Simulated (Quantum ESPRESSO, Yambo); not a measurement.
# Quasiparticle gap of GeH (chair-type functionalised monolayer) in Yambo, part 3 of 3

Wanted: ground state, empty states, screening and self-energy for GeH (chair-type functionalised monolayer).

Quantum ESPRESSO 7.5 and Yambo 5.3.0; PBE and many-body steps on it, plane waves. Known limits of the many-body steps: not at the basis limit; no spin-orbit coupling.

So far. Step 3 (Bands along the symmetry lines): The gap is 1.008 eV, as in the run before at this level. Step 4 (Empty states on the mesh, 6×6×1 mesh, 347 bands): On this mesh the gap is 1.008 eV.

**6. Screening and self-energy, 6×6×1 mesh, 347 bands, screening to 136.1 eV**

Now the one-shot GW correction: screening in the RPA, then the self-energy of the levels asked for.

This step: G0W0 on PBE, plane waves, norm-conserving pseudopotentials.

Contents of gw3.in:

```
HF_and_locXC
gw0
dyson
ppa
em1d
rim_cut
rim_w
RandQpts= 3000000
RandGvec= 100 RL
CUTGeo= "slab z"
RandGvecW= 9 RL
EXXRLvcs= 116 Ry
VXCRLvcs= 464 Ry
Chimod= "HARTREE"
% BndsRnXp
 1 | 347 |
%
NGsBlkXp= 10 Ry
% LongDrXp
 1 | 1 | 0 |
%
% GbndRnge
 1 | 347 |
%
DysSolver= "n"
ExtendOut
PPAPntXp= 27.21138 eV
% QPkrange
 1 | 1 | 22 | 25 |
%
```

The run is started by

```console
> OMP_NUM_THREADS=1 mpirun -n 4 yambo -F gw3.in -J gw3 -C gw3 > gw3.log
```

What it wrote:

```text
 Yambo, version 5.3.0

 [02] CORE Variables Setup
 =========================

  [... cell, symmetries and grids as in the set-up ...]

  [02.05] Energies & Occupations
  ==============================

  [X] === General ===
  [X] Electronic Temperature                        :  0.000000  0.000000 [eV K]
  [X] Bosonic    Temperature                        :  0.000000  0.000000 [eV K]
  [X] Finite Temperature mode                       : no
  [X] El. density                                   :  0.18850E+24 [cm-3]
  [X] Fermi Level                                   : -2.091276 [eV]

  [X] === Gaps and Widths ===
  [X] Conduction Band Min                           :  1.007750 [eV]
  [X] Valence Band Max                              :  0.000000 [eV]
  [X] Filled Bands                                  :  23
  [X] Empty Bands                                   :    24   347
  [X] Direct Gap                                    :  1.007750 [eV]
  [X] Direct Gap localized at k                     :  1
  [X] Indirect Gap                                  :  1.007750 [eV]
  [X] Indirect Gap between kpts                     :  1  1
  [X] Last valence band width                       :  3.002820 [eV]
  [X] 1st conduction band width                     :  3.376807 [eV]

 [03] Transferred momenta grid and indexing
 ==========================================

 IBZ Q-points                                      :   7
 BZ  Q-points                                      :   36

 K/Q-points units:
 rlu = crystal or reduced units; cc = cartesian coordinates; iku = interal k-units

 Q [1]          [rlu]:  0.000000  0.000000  0.000000
 Q [2]          [rlu]: -0.18861E-17  0.16667       0.0000
 Q [3]          [rlu]: -0.37721E-17  0.33333       0.0000
 Q [4]          [rlu]:  0.56582E-17 -0.50000       0.0000
 Q [5]          [rlu]:  0.166667  0.166667  0.000000
 Q [6]          [rlu]:  0.166667  0.333333  0.000000
 Q [7]          [rlu]:  0.333333  0.333333  0.000000

 [04] Coloumb potential Random Integration (RIM)
 ===============================================

 Performing RIM of v_slab

  [04.01] RIM initialization
  ==========================

  * Diagonal components only detected *

  8 x (sBL volume)        :  0.033472 [a.u.]
  sBZ random points       :  3000000
  Points outside the sBZ  :  24000829
  RL volume               :  0.150624 [a.u.]
  Integrated volume       :  0.150619 [a.u.]

  [04.02] RIM integrals
  =====================

  Gamma point sphere radius             :  0.036904 [a.u.]
  Points outside the sphere             :  2398884
  [Int_sBZ(q=0) 1/q^2]*(Vol_sBZ)^(-1/3) =:  7.533495
                                 should be <:  7.795600

  Summary of Coulomb integrals for non-metallic bands |Q|[au] RIM/Bare

  Q [1] 0.100000E-4 0.966378 * Q [2] 0.157168 1.019306
  Q [5] 0.272223 1.030430 * Q [3] 0.314336 1.027095
  Q [6] 0.415828 1.018589 * Q [4] 0.471504 1.015058
  Q [7] 0.544446 1.011461
  Non-periodic chartesian directions : none
  Optical renormalization            :  32.12534 [au]
  Polarizability dimension           : length

 [05] Coloumb potential CutOffslab
 =================================

 Cut directionsZ
 Slab Cutoff:Z
 Symmetry test passed : yes

 [06] Dipoles
 ============

  [06.01] Setup: observables and procedures
  =========================================

 [07] Dynamic Dielectric Matrix (PPA)
 ====================================

 [WR./gw3//ndb.pp]---------------------------------------------------------------
  Brillouin Zone Q/K grids (IBZ/BZ)                :    7   36    7   36
  RL vectors                                       :   39853 [WF]
  Coulomb cutoff potential                         : slab z
  Electronic Temperature                           :  0.000000 [K]
  Bosonic    Temperature                           :  0.000000 [K]
  PPA    diel. fun.  energies                      : Perdew, Burke & Ernzerhof(X)+Perdew, Burke & Ernzerhof(C)
  wavefunctions                                    : Perdew, Burke & Ernzerhof(X)+Perdew, Burke & Ernzerhof(C)
  Global Gauge                                     : length
  X matrix size                                    :   861
  X band range                                     :     1   347
  X e/h energy range                               : -1.000000 -1.000000 [eV]
  X Time ordering                                  : R
  X Hxc Kernel                                     : HARTREE
  X Drude frequency                                :  0.000000  0.000000
  X poles                                          :  100.0000 [o/o]
  RL vectors in the sum                            :   39853
  [r,Vnl] included                                 : yes
  Field direction                                  :  0.707107E-5  0.707107E-5   0.00000
  BZ energy Double Grid                            : no
  BZ energy DbGd points                            : 0
  BZ Q point size factor                           : -1.000000
  X Optical Averaged directions                    : none

 [08] Local Exchange-Correlation + Non-Local Fock
 ================================================

 [VXC] Plane waves :  278087
 [EXS] Plane waves :   34749

 QP @ state[ 1 ] K range:  1  1
 QP @ state[ 1 ] b range:  22  25

 [xc] Functional : Perdew, Burke & Ernzerhof(X)+Perdew, Burke & Ernzerhof(C)
 [xc] LIBXC used to calculate xc functional
  PP Number of Atomic Species                      :  2
  NLCC RL compoments                               :  278087
  PP Number of Atomic Species                      :  2
  NLCC RL compoments                               :  278087

 [xc] E_xc :  -46.89961 [Ha]
      E_xc :  -93.79922 [Ry]

  Local XC kind (lXC) : Perdew, Burke & Ernzerhof(X)+Perdew, Burke & Ernzerhof(C)
  Non-Local XC kind (nlXC) : Hartree-Fock

  Corrections @ K [1] :  [eV]
 <22|nlXC|22> = -14.34571  0.11597E-16 <22|lXC|22> = -13.05089 -0.18882E-15
 <23|nlXC|23> = -14.34575 -0.25613E-17 <23|lXC|23> = -13.05090  0.28323E-15
 <24|nlXC|24> = -9.603991  0.12425E-17 <24|lXC|24> = -12.89271  0.18283E-31
 <25|nlXC|25> = -2.993863 -0.94221E-18 <25|lXC|25> = -6.002837  0.75318E-28

 [09] Dyson equation: Newton solver
 ==================================

  [09.01] RIM-W interpolation
  ===========================

  [WARNING] RIM-W works only for 2D semiconductors with slab cutoff
  Found compatible q grid: 2D
  q_min[ 1 ]:  0.16667      0.23454E-11   0.0000     [rlu]
   0.166667  0.083333  0.000000 [iku]
  q_min[ 2 ]:  0.18861E-17  0.16667       0.0000     [rlu]
   0.47270E-11  0.16667       0.0000     [iku]
  G-vectors :   9
  G-vectors loaded:   63
  Number of interpolated frequencies:  2

  Evaluating coefficients q = 0
  Evaluating coefficients q = 0

  [09.02] RIM-W integrals
  =======================

  8 x (sBL volume)        :  0.033472 [a.u.]
  sBZ random points       :  3000000
  Points outside the sBZ  :  24000829
  RL volume               :  0.150624 [a.u.]
  Integrated volume       :  0.150619 [a.u.]

  [09.03] RIM integrals
  =====================

  Comparison between head Wc = W - v averages: < Wc > [au] RIM-W/RIM

   < -Wc [Q = 1] > 0.348966E-1 0.775819E-4 * < -Wc [Q = 2] > 0.003604 0.003430
   < -Wc [Q = 3] > 0.601267E-3 0.584968E-3 * < -Wc [Q = 4] > 0.195965E-3 0.193038E-3
   < -Wc [Q = 5] > 0.900973E-3 0.873970E-3 * < -Wc [Q = 6] > 0.284506E-3 0.280561E-3
   < -Wc [Q = 7] > 0.134406E-3 0.133423E-3

  Comparison between head Wc = W - v averages: < Wc > [au] RIM-W/RIM

   < -Wc [G = 1,G`=0] > 0.348966E-1 0.775819E-4 * < -Wc [G = 2,G`=0] >-0.001729 0.000000
   < -Wc [G = 3,G`=0] >-0.001729 0.000000 * < -Wc [G = 4,G`=0] > 0.118118E-3  0.00000
   < -Wc [G = 5,G`=0] > 0.118105E-3  0.00000 * < -Wc [G = 6,G`=0] >-0.295628E-4  0.00000
   < -Wc [G = 7,G`=0] >-0.295495E-4  0.00000 * < -Wc [G = 8,G`=0] >-0.794723E-7  0.00000
   < -Wc [G = 9,G`=0] >-0.806604E-7  0.00000

 [10] G0W0 (W PPA)
 =================

 [  GW  ] Bands range     :     1   347
 [GW/PPA] G damping       :  0.100000 [eV]

 QP @ state[ 1 ] K range:  1  1
 QP @ state[ 1 ] b range:  22  25

  Sc/G bands                                       :     1   347
  Sc/G damping                                     :  0.100000 ev
  Sc bands terminator                              : no
  Sx RL components                                 :   34749

  QP @ state[ 1 ] K range                          :  1  1
  QP @ state[ 1 ] b range                          :  22  25
  GF energies kind                                 : Perdew, Burke & Ernzerhof(X)+Perdew, Burke & Ernzerhof(C)
  GF WF`s kind                                     : Perdew, Burke & Ernzerhof(X)+Perdew, Burke & Ernzerhof(C)
  Xs energies kind                                 : Perdew, Burke & Ernzerhof(X)+Perdew, Burke & Ernzerhof(C)
  Xs WF`s kind                                     : Perdew, Burke & Ernzerhof(X)+Perdew, Burke & Ernzerhof(C)

 [14] Game Over & Game summary
```

Numbers from this step:

| Quantity | Value |
| --- | --- |
| G0W0 gap on the points computed | 2.131 eV |
| starting gap on the mesh | 1.008 eV |
| k of the valence top | 0, 0, 0 |
| k of the conduction bottom | 0, 0, 0 |
| least direct G0W0 gap on the computed points | 2.131 eV |
| Z at the valence top | 0.7164 |
| Z at the conduction bottom | 0.7174 |

The gap on the mesh goes from 1.01 eV to 2.13 eV, a correction of +1.12 eV.

Limits: finite bands, cutoff and mesh; no spin-orbit coupling. v1 is the top filled band, c1 the lowest empty one. The levels before and after the correction (eV, zero at the valence-band top of each column):

```tsv
	conduction bottom	valence top
Kohn-Sham	1.01	0.00
G0W0	2.13	0.00
```

```tsv
	level	energy (eV)
Kohn-Sham	Γ v2-v1	0.000
Kohn-Sham	Γ c1	1.008
Kohn-Sham	Γ c2	3.863
G0W0	Γ v2-v1	0.000
G0W0	Γ c1	2.131
G0W0	Γ c2	4.951
```

**7. Where the time went**

Times are wall times on the hardware named with each run, good to a factor of about two.

```tsv
step	time	memory (GiB)
ground state	60 s	1.2
bands along the symmetry lines	29 s	0.91
empty states on the mesh	6.1 min	4.3
```

**8. What came out**

```json
{
  "PBE gap": "1.01 eV, direct",
  "G0W0 gap on the mesh": "2.13 eV",
  "GW settings": "6×6×1 mesh, 347 bands, screening to 136.1 eV, Godby-Needs plasmon pole",
  "known limits": "not at the basis limit; no spin-orbit coupling"
}
```

What this shows: G0W0 moves the gap on the mesh from 1.01 eV to 2.13 eV (+1.12 eV), with Z of 0.72 and 0.72 at the edges. Only 1 of the mesh's irreducible points was corrected, so a valley elsewhere could overtake. The dearest step here is «screening and self-energy». Bands and cutoff are finite, so the gap is not at the basis limit. The miss can reach some tenths of an eV and take either sign; the mesh is an error of its own. In the G0W0 run levels were corrected at 1 k point alone, so a gap called «on the mesh» is the least over those, and an edge elsewhere would be missed. The many-body steps are scalar-relativistic: spin-orbit coupling is not in them.

[Paths, hosts, dates, memory and timing lines, banners, echoed tables and standing remarks are left out of the program output.]

[Logs are printed without paths, hosts, clocks, repeated set-up lines and the standing remarks that a program may print on its own settings, such as how far it seeks lower states.]

[Runs of the session that timed out or met a known fault of the program may be left out.]

[Hosts, paths, dates, database ids (printed as entryN), source tags and the programs' standing remarks are cut or masked in the printed files.]
